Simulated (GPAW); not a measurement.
# N K ELNES/XANES of wurtzite (AlN)₁₋ₓ(InN)ₓ at x = 0.125 from DFT, part 2 of 3

Aim: the N K edge in wurtzite (AlN)₁₋ₓ(InN)ₓ at x = 0.125, one member of a composition series.

GPAW 26.7.0; X-ray absorption from dipole matrix elements to empty bands, plane-wave PAW PBE.

So far. Step 3 (The field without a hole): The mesh shows a gap of 3.10 eV. The excited electron is kept all the same, so that all members of the series, with or without a gap, are treated alike.

### 5. Spectrum with XCH, N atom 2

The holes are 5.1 Å apart. In GPAW the data set carries the hole's charge, so charge=0 means a charged cell and charge=-1 a neutral one. The excited electron is kept in the cell, where it fills the lowest empty states and screens the hole. After the field has converged, empty bands are computed with the density fixed and the dipole matrix elements are summed.

The absorber has 2 Al at 1.91 Å and 2 Al at 1.92 Å (tetrahedral).

xas.py reads:

```python
import numpy as np
from ase import Atoms
from ase.parallel import parprint, paropen
from gpaw import GPAW, PW, FermiDirac, Mixer, MixerDif, setup_paths
from gpaw.test import gen
setup_paths.insert(0, '.')
gen('N', name='fch1s', xcname='PBE', corehole=(1, 0, 1), write_xml=True)
from gpaw.mpi import world
world.barrier()

atoms = Atoms('AlNAlNAlNAlNAlNInNAlNAlN',
    cell=[[6.33225, 0, 0],
     [0, 5.483889, 0],
     [0, 0, 5.072125]],
    scaled_positions=[[0.0007907, 0.0034064, 0.0026789],
     [0.0008834, 0.3330582, 0.1248313],
     [0.0007892, 0.3350632, 0.5007887],
     [0.0006643, 0.0087448, 0.6238095],
     [0.2445299, 0.5046532, 0.9997238],
     [0.248423, 0.8353209, 0.1243089],
     [0.2432533, 0.8343263, 0.50204],
     [0.2266422, 0.5155417, 0.6289263],
     [0.5007531, 0.9909892, 0.9998758],
     [0.5009705, 0.3335161, 0.0761148],
     [0.5008653, 0.3331374, 0.5028111],
     [0.5006954, 0.962597, 0.6272664],
     [0.7573294, 0.5047296, 0.9996716],
     [0.7531289, 0.8353355, 0.124255],
     [0.7580118, 0.8344584, 0.5019896],
     [0.7750177, 0.5156395, 0.628869]],
    pbc=True)
atoms.calc = calc = GPAW(legacy_gpaw=True, mode=PW(500, force_complex_dtype=True), xc='PBE', setups={1: 'fch1s'},
    kpts={'size': (3, 3, 3), 'gamma': True}, occupations=FermiDirac(0.04),
    charge=-1, mixer=Mixer(0.1, 5, 50), maxiter=150,
    convergence={'density': 0.0001, 'eigenstates': 1e-6}, txt='scf.txt')
energy = atoms.get_potential_energy() + calc.get_reference_energy()
ef = calc.get_fermi_level()
out = dict(energy=energy, fermi=ef, forces=atoms.get_forces().tolist())
parprint(f'all-electron energy {energy:.4f} eV, Fermi level {ef:.4f} eV')
ev = np.array([[calc.get_eigenvalues(k, s) for k in range(len(calc.get_ibz_k_points()))] for s in range(calc.get_number_of_spins())])
out['homo'], out['lumo'], out['counts'] = ev[ev < ef].max(), ev[ev > ef].min(), sorted(set((ev < ef).sum((0, 2)).tolist()))
out['filled'] = (ev[:, 0] < ef).sum(1).tolist()

from ase.units import Ha
from gpaw.xas import dipole_matrix_elements
nb = int(calc.get_number_of_electrons() / 2) + 92
top, nb = nb, nb + 8 + nb // 12
nscf = calc.fixed_density(kpts={'size': (4, 4, 4), 'gamma': True}, nbands=nb,
    convergence={'bands': top, 'eigenstates': 5e-3}, maxiter=60, txt='nscf.txt')
cell = atoms.cell.array
ops = [cell.T @ U.T @ np.linalg.inv(cell.T) for U in nscf.wfs.kd.symmetry.op_scc]
filled = [37]  # bands filled in the ground state, by spin
E = np.arange(-6, 30, 0.1)
fwhm = np.interp(E, [4, 25], [0.9, 3.5])
Y, X, zero, highest = 0, 0, 1e9, 1e9
for spin in range(nscf.get_number_of_spins()):
    wfs = nscf.wfs
    mine = wfs.bd.get_slice()  # this rank's bands
    A = dipole_matrix_elements(wfs.setups[1])
    eps = np.zeros((wfs.kd.nibzkpts, nb))
    d = np.zeros((3, A.shape[1], wfs.kd.nibzkpts, nb), complex)
    for kpt in wfs.kpt_u:
        if kpt.s == spin and 1 in kpt.P_ani:
            eps[kpt.k, mine] = kpt.eps_n * Ha
            d[:, :, kpt.k, mine] = (kpt.weight * wfs.nspins / 2) ** 0.5 * np.inner(A, kpt.P_ani[1])
    world.sum(eps)
    world.sum(d)
    T = np.einsum('amkn,bmkn->abkn', d, d.conj()).real
    T = sum(np.einsum('ai,ijkn,bj->abkn', R, T, R) for R in ops) / len(ops)
    empty = np.ones_like(eps, bool) & (np.arange(nb) >= filled[spin])
    zero, highest = min(zero, eps[empty].min()), min(highest, eps[:, top - 1].min())
    lines = [(eps, T, empty)] if spin == 0 else lines + [(eps, T, empty)]
for eps, T, empty in lines:
    f = np.einsum('aakn->akn', T).reshape(3, -1)
    x = eps.ravel() - zero
    w = np.interp(x, E, fwhm) / 2.35482
    g = np.exp(-0.5 * ((E[:, None] - x) / w) ** 2) / (w * (2 * np.pi) ** 0.5)
    Y = Y + (f * empty.ravel()) @ g.T
    X = X + (f * ~empty.ravel()) @ g.T
out.update(E=E.round(2).tolist(), xas=Y.tolist(), xes=X.tolist(), zero=zero, valid=highest - zero, nk=len(eps), nb=nb)
for i in range(0, len(E), 10):
    parprint(f'{E[i]:7.2f}', *(f'{v:10.3e}' for v in Y[:, i]))
import json
with paropen('out.json', 'w') as f:
    json.dump(out, f)
```

Command:

```console
> OMP_NUM_THREADS=1 mpirun -n 4 gpaw python xas.py
```

Numbers of over 12 decimals in the logs are rounded to 6 here.

The program printed:

```text
Input parameters:
  charge: -1
  convergence: {density: 0.0001,
                eigenstates: 1e-06}
  kpts: {gamma: True,
         size: (3, 3, 3)}
  maxiter: 150
  mixer: {backend: pulay,
          beta: 0.1,
          method: separate,
          nmaxold: 5,
          weight: 50}
  mode: {ecut: 500.0,
         force_complex_dtype: True,
         name: pw}
  occupations: {fixmagmom: False,
                name: fermi-dirac,
                width: 0.04}
  setups: {1: fch1s}
  xc: PBE

Initialize ...

[... PAW data sets ...]

Reference energy: -217632.895930  # eV

Spin-paired calculation

[... convergence settings ...]
Symmetries present (total): 1
  [... symmetry matrices ...]

27 k-points: 3 x 3 x 3 Monkhorst-Pack grid
14 k-points in the irreducible part of the Brillouin zone
       k-points in crystal coordinates                weights
   0:     0.00000000    0.00000000    0.00000000          1/27
   1:     0.00000000    0.00000000    0.33333333          2/27
   2:     0.00000000    0.33333333   -0.33333333          2/27
   3:     0.00000000    0.33333333    0.00000000          2/27
   4:     0.00000000    0.33333333    0.33333333          2/27
   5:     0.33333333   -0.33333333   -0.33333333          2/27
   6:     0.33333333   -0.33333333    0.00000000          2/27
   7:     0.33333333   -0.33333333    0.33333333          2/27
   8:     0.33333333    0.00000000   -0.33333333          2/27
   9:     0.33333333    0.00000000    0.00000000          2/27
          ...
  13:     0.33333333    0.33333333    0.33333333          2/27

Wave functions: Plane wave expansion
  Cutoff energy: 500.000 eV
  Number of coefficients (min, max): 4439, 4479
  Pulay-stress correction: 0.000000 eV/Ang^3 (de/decut=0.000000)
  Using FFTW library
  Wavefunction extrapolation:
    Improved wavefunction reuse through dual PAW basis

Occupation numbers: Fermi-Dirac:
  width: 0.0400  # eV

Eigensolver
   Davidson(niter=2)

Densities:
  Coarse grid: 35*30*27 grid
  Fine grid: 70*60*54 grid
  Total Charge: 0.000000

Density mixing:
  Method: separate
  Backend: pulay
  Linear mixing parameter: 0.1
  old densities: 5
  Width of damping distribution: 1.1
  Damping of long wavelength oscillations: 50

[... Hamiltonian set-up ...]
Number of atoms: 16
Number of atomic orbitals: 69
Number of bands in calculation: 49
Number of valence electrons: 75
Bands to converge: occupied

... initialized

Initializing position-dependent things.

Density initialized from atomic densities
Creating initial wave functions:
  49 bands from LCAO basis set

    .-------Al------.
   /| Al       Al   |
  / |       N       |
 *  |  Al       Al  |
 |  | N        N    |
 NAl|     In        |
 |  .--N--------N---.
 |N/               /
 |/       N       /
 Al--------------*

Atomic positions and initial magnetic moments

Positions:
   0 Al     0.005007    0.018680    0.013588    ( 0.0000,  0.0000,  0.0000)
   1 N      0.005594    1.826454    0.633160    ( 0.0000,  0.0000,  0.0000)
   2 Al     0.004997    1.837449    2.540063    ( 0.0000,  0.0000,  0.0000)
   3 N      0.004207    0.047956    3.164040    ( 0.0000,  0.0000,  0.0000)
   4 Al     1.548424    2.767462    5.070724    ( 0.0000,  0.0000,  0.0000)
   5 N      1.573077    4.580807    0.630510    ( 0.0000,  0.0000,  0.0000)
   6 Al     1.540341    4.575353    2.546410    ( 0.0000,  0.0000,  0.0000)
[...]
13 N      4.769000    4.580887    0.630237    ( 0.0000,  0.0000,  0.0000)
  14 Al     4.799920    4.576077    2.546154    ( 0.0000,  0.0000,  0.0000)
  15 N      4.907606    2.827710    3.189702    ( 0.0000,  0.0000,  0.0000)

Unit cell:
           periodic     x           y           z      points  spacing
  1. axis:    yes    6.332250    0.000000    0.000000    35     0.1809
  2. axis:    yes    0.000000    5.483889    0.000000    30     0.1828
  3. axis:    yes    0.000000    0.000000    5.072125    27     0.1879

  Lengths:   6.332250   5.483889   5.072125
  Angles:   90.000000  90.000000  90.000000

Effective grid spacing dv^(1/3) = 0.1838

iter:   1  -141.284225
iter:   2  -132.904995   -1.11  -0.66
iter:   3  -123.244354   -0.47  -0.76
iter:   4  -123.230997   -2.03  -1.13
iter:   5  -123.355222   -2.01  -1.23
iter:   6  -123.304373   -1.82  -1.75
iter:   7  -123.209404   -2.48  -1.85
iter:   8  -123.208346   -4.12  -2.38
iter:   9  -123.206963c  -4.11  -2.44
iter:  10  -123.206580c  -4.02  -2.67
iter:  11  -123.206199c  -4.82  -2.99
iter:  12  -123.206071c  -5.25  -3.26
iter:  13  -123.206051c  -6.52c -3.42
iter:  14  -123.206037c  -6.40c -3.59
iter:  15  -123.206033c  -6.76c -3.92
iter:  16  -123.206033c  -7.56c -4.07c

Converged after 16 iterations.

Dipole moment: (-0.940240, 9.061244, -8.738956) |e|*Ang

Energy contributions relative to reference atoms: (reference = -217632.895930)

Kinetic:       +140.093220
Potential:     -119.751766
External:        +0.000000
XC:            -142.992307
Entropy (-ST):   -0.018833
Local:           -0.545764
SIC:             +0.000000
--------------------------
Free energy:   -123.215449
Extrapolated:  -123.206033

Showing only first 2 kpts
 Kpt  Band  Eigenvalues  Occupancy
  0    35      6.25639    2.00000
  0    36      6.44379    2.00000
  0    37      9.20089    2.00000
  0    38     11.39515    0.00002

  1    35      6.14116    2.00000
  1    36      6.36141    2.00000
  1    37     10.36657    2.00000
[...]
Fermi level: 10.93199

No gap
No difference between direct/indirect transitions

Forces in eV/Ang:
  0 Al   -0.00204   -1.40868   -0.42940
  1 N    -0.00578   -0.14672    0.16289
  2 Al    0.00241    0.05844    1.09952
  3 N     0.00242    0.60387   -0.02747
  4 Al    1.15573    0.65015   -0.49275
  5 N    -0.47363    0.11202    0.11612
  6 Al    0.43371    0.11800    0.12881
[...]
13 N     0.47390    0.11453    0.11854
 14 Al   -0.41856    0.10774    0.12764
 15 N     0.92399   -0.05366    0.16248
Scalar-relativistic atomic PBE calculation for N (Nitrogen, Z=7)
Core hole in 1s state (1s occupation: 1.0)
300 radial gridpoints.
|------------------------------------------------|
|------------------------------------------------|
[... the atom generator's iteration count ...]

Energy contributions:
-------------------------
Kinetic:      +38.893141
XC:            -4.740592
Potential:    -73.160590
-------------------------
Total:        -39.008042

state      eigenvalue         ekin         rmax
-----------------------------------------------
1s^1.0 :   -16.784323    23.680985        0.144
2s^2.0 :    -1.344151     3.188451        0.910
2p^3.0 :    -0.921356     2.945085        0.787
-----------------------------------------------
(units: Bohr and Hartree)

Generating PAW setup
Kinetic energy of the core from tauc = 23.696066
Cutoffs:
rc(s)=1.140
rc(p)=1.000
rc(d)=1.090
rc(vbar)=1.120
rc(comp)=1.090
rc(nct)=1.140

Kinetic energy of the core states: 23.680985
Charge: 1.0
Core electrons: 1.0
Valence electrons: 5.0
Pseudo-core charge: 0.003697
Shape function alpha=8.417
Pseudo-electron charge 4.916039
state    eigenvalue         norm
--------------------------------
2s(2) :    -1.344151     1.101188
*s    :    -0.344151
2p(3) :    -0.921356     0.903322
*p    :     0.078644
*d    :     0.000000
--------------------------------

Diagonalizing with gridspacing h=0.050

state   all-electron     PAW
-------------------------------
2s:      -1.344151    -1.345632
2p:      -0.921356    -0.925433
*d:                   -0.065555
*f:                   -0.013847
-------------------------------
all-electron energy -217756.1020 eV, Fermi level 10.9320 eV
[...]
27.00  7.904e-05  9.815e-05  8.937e-05
  28.00  7.709e-05  9.603e-05  8.818e-05
  29.00  7.353e-05  8.704e-05  8.108e-05
```

Run time: 1.7 min. Hardware: 4 MPI ranks of Arm Neoverse V2, shared host; peak memory 0.46 GiB.

The N K spectrum, N atom 2, excited-electron core hole (neutral cell) (energy from the bottom of the conduction band, which holds the excited electron; intensity scaled to a mean of 1 over the first 20 eV):

```csv
E (eV),isotropic,ε ∥ x,ε ∥ y,ε ∥ z
-2.0,0.00,0.00,0.00,0.00
-1.5,0.00,0.00,0.00,0.00
-1.0,0.00,0.00,0.00,0.00
-0.5,0.00,0.00,0.00,0.00
0.0,0.00,0.01,0.00,0.00
0.5,0.03,0.04,0.03,0.02
1.0,0.11,0.16,0.09,0.08
1.5,0.35,0.53,0.24,0.28
2.0,0.86,1.13,0.64,0.81
2.5,1.43,1.42,1.39,1.47
3.0,1.69,1.64,1.91,1.53
3.5,1.63,1.73,1.83,1.33
4.0,1.48,1.65,1.58,1.19
4.5,1.83,2.08,1.91,1.50
5.0,2.37,2.72,2.49,1.90
5.5,2.26,2.38,2.49,1.91
6.0,1.92,1.60,2.23,1.92
6.5,1.77,1.31,2.02,1.97
7.0,1.81,1.35,1.85,2.24
7.5,1.90,1.51,1.61,2.58
8.0,1.70,1.54,1.19,2.38
8.5,1.34,1.42,0.85,1.74
9.0,1.04,1.23,0.76,1.13
9.5,0.84,1.01,0.80,0.73
10.0,0.73,0.84,0.85,0.50
10.5,0.67,0.73,0.86,0.41
11.0,0.63,0.66,0.83,0.42
11.5,0.60,0.59,0.75,0.46
12.0,0.54,0.52,0.63,0.48
12.5,0.47,0.45,0.50,0.46
13.0,0.40,0.38,0.39,0.44
13.5,0.38,0.36,0.35,0.44
14.0,0.41,0.39,0.38,0.46
14.5,0.46,0.43,0.44,0.49
15.0,0.49,0.46,0.49,0.52
15.5,0.51,0.47,0.52,0.55
16.0,0.55,0.49,0.55,0.60
16.5,0.61,0.55,0.60,0.67
17.0,0.70,0.67,0.68,0.76
17.5,0.81,0.81,0.78,0.84
18.0,0.91,0.95,0.88,0.90
18.5,0.99,1.07,0.97,0.95
19.0,1.05,1.13,1.04,0.98
19.5,1.09,1.16,1.10,0.99
20.0,1.11,1.18,1.16,1.00
20.5,1.13,1.19,1.20,1.00
21.0,1.14,1.20,1.22,1.00
21.5,1.14,1.20,1.20,1.02
22.0,1.13,1.18,1.15,1.04
22.5,1.09,1.14,1.07,1.07
23.0,1.04,1.07,0.98,1.08
23.5,0.98,0.99,0.89,1.06
24.0,0.91,0.90,0.82,1.02
24.5,0.85,0.82,0.77,0.96
25.0,0.80,0.75,0.76,0.89
```

Main maxima below 24 eV (height): 3.1 eV (1.70), 5.2 eV (2.41), 7.5 eV (1.90) and 21.3 eV (1.14). A K edge sees empty p states on the absorber.

The total-energy difference is 406.86 eV. One term is added: -7.82 eV, since the hole is spin-paired here and a spin-polarised one costs that much less in the free atom (computed apart). The photon energy is then 399.04 eV. The functional leaves an error of a few eV in such absolute values.

### 6. Cell without a hole, the energy reference

The absorbing element, whose data set is made anew, changes for the next run, so it gets a reference energy of its own.

scf.py reads:

```python
import numpy as np
from ase import Atoms
from ase.parallel import parprint, paropen
from gpaw import GPAW, PW, FermiDirac, Mixer, MixerDif, setup_paths
from gpaw.test import gen
setup_paths.insert(0, '.')
gen('Al', name='nch1s', xcname='PBE', corehole=(1, 0, 0), write_xml=True)
from gpaw.mpi import world
world.barrier()

atoms = Atoms('AlNAlNAlNAlNAlNInNAlNAlN',
    cell=[[6.33225, 0, 0],
     [0, 5.483889, 0],
     [0, 0, 5.072125]],
    scaled_positions=[[0.0007907, 0.0034064, 0.0026789],
     [0.0008834, 0.3330582, 0.1248313],
     [0.0007892, 0.3350632, 0.5007887],
     [0.0006643, 0.0087448, 0.6238095],
     [0.2445299, 0.5046532, 0.9997238],
     [0.248423, 0.8353209, 0.1243089],
     [0.2432533, 0.8343263, 0.50204],
     [0.2266422, 0.5155417, 0.6289263],
     [0.5007531, 0.9909892, 0.9998758],
     [0.5009705, 0.3335161, 0.0761148],
     [0.5008653, 0.3331374, 0.5028111],
     [0.5006954, 0.962597, 0.6272664],
     [0.7573294, 0.5047296, 0.9996716],
     [0.7531289, 0.8353355, 0.124255],
     [0.7580118, 0.8344584, 0.5019896],
     [0.7750177, 0.5156395, 0.628869]],
    pbc=True)
atoms.calc = calc = GPAW(legacy_gpaw=True, mode=PW(500, force_complex_dtype=True), xc='PBE', setups={0: 'nch1s'},
    kpts={'size': (3, 3, 3), 'gamma': True}, occupations=FermiDirac(0.02),
    charge=0, mixer=Mixer(0.1, 5, 50), maxiter=150,
    convergence={'density': 0.0001, 'eigenstates': 1e-6}, txt='scf.txt')
energy = atoms.get_potential_energy() + calc.get_reference_energy()
ef = calc.get_fermi_level()
out = dict(energy=energy, fermi=ef, forces=atoms.get_forces().tolist())
parprint(f'all-electron energy {energy:.4f} eV, Fermi level {ef:.4f} eV')
ev = np.array([[calc.get_eigenvalues(k, s) for k in range(len(calc.get_ibz_k_points()))] for s in range(calc.get_number_of_spins())])
out['homo'], out['lumo'], out['counts'] = ev[ev < ef].max(), ev[ev > ef].min(), sorted(set((ev < ef).sum((0, 2)).tolist()))
out['filled'] = (ev[:, 0] < ef).sum(1).tolist()
import json
with paropen('out.json', 'w') as f:
    json.dump(out, f)
```

Command:

```console
> OMP_NUM_THREADS=1 mpirun -n 4 gpaw python scf.py
```

The program printed:

```text
Input parameters:
  convergence: {density: 0.0001,
                eigenstates: 1e-06}
  kpts: {gamma: True,
         size: (3, 3, 3)}
  maxiter: 150
  mixer: {backend: pulay,
          beta: 0.1,
          method: separate,
          nmaxold: 5,
          weight: 50}
  mode: {ecut: 500.0,
         force_complex_dtype: True,
         name: pw}
  occupations: {fixmagmom: False,
                name: fermi-dirac,
[...]
3s(2) :    -0.284901     1.047805
*s    :     0.715099
3p(1) :    -0.099662     0.998886
*p    :     0.900338
*d    :     0.000000
--------------------------------

Diagonalizing with gridspacing h=0.050

state   all-electron     PAW
-------------------------------
3s:      -0.284901    -0.284982
3p:      -0.099662    -0.099717
*d:                    0.026616
*f:                    0.063447
-------------------------------
all-electron energy -218162.9630 eV, Fermi level 7.0445 eV
[key lines of the parts left out:]
Converged after 16 iterations.
Dipole moment: (-0.889089, 9.147364, -8.521244) |e|*Ang
Free energy:   -109.808219
Fermi level: 7.04449
```

Elapsed: 25 s, on 4 MPI ranks; peak memory 0.28 GiB; 99 s of CPU time.

Reference energy: -218162.963 eV with the cores included.

[end of part 2 of 3]

[Banner, clock and machine lines of the logs are left out without a mark of their own.]

[Logs are printed without paths, hosts, clocks, repeated set-up lines and the standing remarks that a program may print on its own settings, such as how far it seeks lower states.]

[Hosts, paths, dates, database ids (printed as entryN), source tags and the programs' standing remarks are cut or masked in the printed files.]

[Lists of maxima count a maximum above −3 eV only where it reaches 4 % of the highest in the window and stands out from its surroundings by 2 % of it (1.5 % where it reaches 55 %); shoulders and weaker maxima are passed over, and of the rest the first, up to two pre-edge ones and the few strongest are named.]
